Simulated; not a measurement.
Computed results, one entry a study.

```cif
data_co7sn
_symmetry_space_group_name_H-M 'P 1'
_symmetry_Int_Tables_number 1
_cell_length_a 5.0200
_cell_length_b 2.5100
_cell_length_c 23.6148
_cell_angle_alpha 90.000
_cell_angle_beta 90.000
_cell_angle_gamma 60.000
_cell_volume 257.69
loop_
_atom_site_label
_atom_site_type_symbol
_atom_site_fract_x
_atom_site_fract_y
_atom_site_fract_z
_atom_site_occupancy
Co1 Co 0.33333 0.66667 0.35994 1
Co2 Co 0.83333 0.66667 0.35994 1
Co3 Co 0.00000 0.00000 0.44614 1
Co4 Co 0.50000 0.00000 0.44614 1
Co5 Co 0.33968 0.66014 0.53095 1
Co6 Co 0.83069 0.66916 0.53097 1
Co7 Co 0.00208 0.99780 0.61354 1
Sn8 Sn 0.50062 0.99921 0.64260 1
_calc_subject 'Simulated STM of Co(0001)-(2x1)-Sn surface alloy'
_calc_method 'plane-wave DFT, PBE, built-in PAW; Tersoff-Hamann images (and 3 further levels or steps)'
_calc_program 'unnamed code'
_calc_settings_of_one_run 'cutoff 420 eV, 18×30×1 k-mesh, Fermi-Dirac occupations, smearing width 0.05 eV, collinear spin, surface Co(0001)-(2x1)-Sn surface alloy, biases (-0.2, -0.7, -1.5, 0.2, 0.7, 1.5) V, heights (3, 5) Å, PAW set soft 2, starting moments 1.7 1.7 1.7 1.7 1.7 1.7 1.7 0 μB'
_calc_cost '6 runs, 2.2 h in all on 4 threads of Arm Neoverse V1, shared host (the runs of this entry)'
_calc_notes 'The run is spin-polarised, with a total moment of 11.27 μB a cell (absolute 12.41). The program’s warnings: moment headroom below auto and xc potential rough in thin density. The in-plane cell was held at the value typed in, not relaxed. Spin-orbit coupling is left out, which matters for the bands of elements this heavy.'
_calc_work_function '3.84 eV'
_calc_filled_states_sample_bias_minus_0p2_v_setpoint_the_mean_density_at_3_a 'corrugation 0.45 Å, highest over Sn'
_calc_filled_states_sample_bias_minus_0p2_v_setpoint_the_mean_density_at_5_a 'corrugation 0.21 Å, highest 1.1 Å off the nearest upper atom (Sn)'
_calc_filled_states_sample_bias_minus_0p7_v_setpoint_the_mean_density_at_3_a 'corrugation 0.51 Å, highest over Sn'
_calc_filled_states_sample_bias_minus_0p7_v_setpoint_the_mean_density_at_5_a 'corrugation 0.25 Å, highest over Sn'
_calc_filled_states_sample_bias_minus_1p5_v_setpoint_the_mean_density_at_3_a 'corrugation 0.41 Å, highest over Sn'
_calc_filled_states_sample_bias_minus_1p5_v_setpoint_the_mean_density_at_5_a 'corrugation 0.21 Å, highest over Sn'
_calc_empty_states_sample_bias_plus_0p2_v_setpoint_the_mean_density_at_3_a 'corrugation 0.56 Å, highest over Sn'
_calc_empty_states_sample_bias_plus_0p2_v_setpoint_the_mean_density_at_5_a 'corrugation 0.27 Å, highest over Sn'
_calc_empty_states_sample_bias_plus_0p7_v_setpoint_the_mean_density_at_3_a 'corrugation 0.76 Å, highest over Sn'
_calc_empty_states_sample_bias_plus_0p7_v_setpoint_the_mean_density_at_5_a 'corrugation 0.40 Å, highest over Sn'
_calc_empty_states_sample_bias_plus_1p5_v_setpoint_the_mean_density_at_3_a 'corrugation 0.84 Å, highest over Sn'
_calc_empty_states_sample_bias_plus_1p5_v_setpoint_the_mean_density_at_5_a 'corrugation 0.36 Å, highest over Sn'
```

[Logs are printed without paths, hosts, clocks, repeated set-up lines and the standing remarks that a program may print on its own settings, such as how far it seeks lower states.]

[Hosts, paths, dates, database ids (printed as entryN), source tags and the programs' standing remarks are cut or masked in the printed files.]
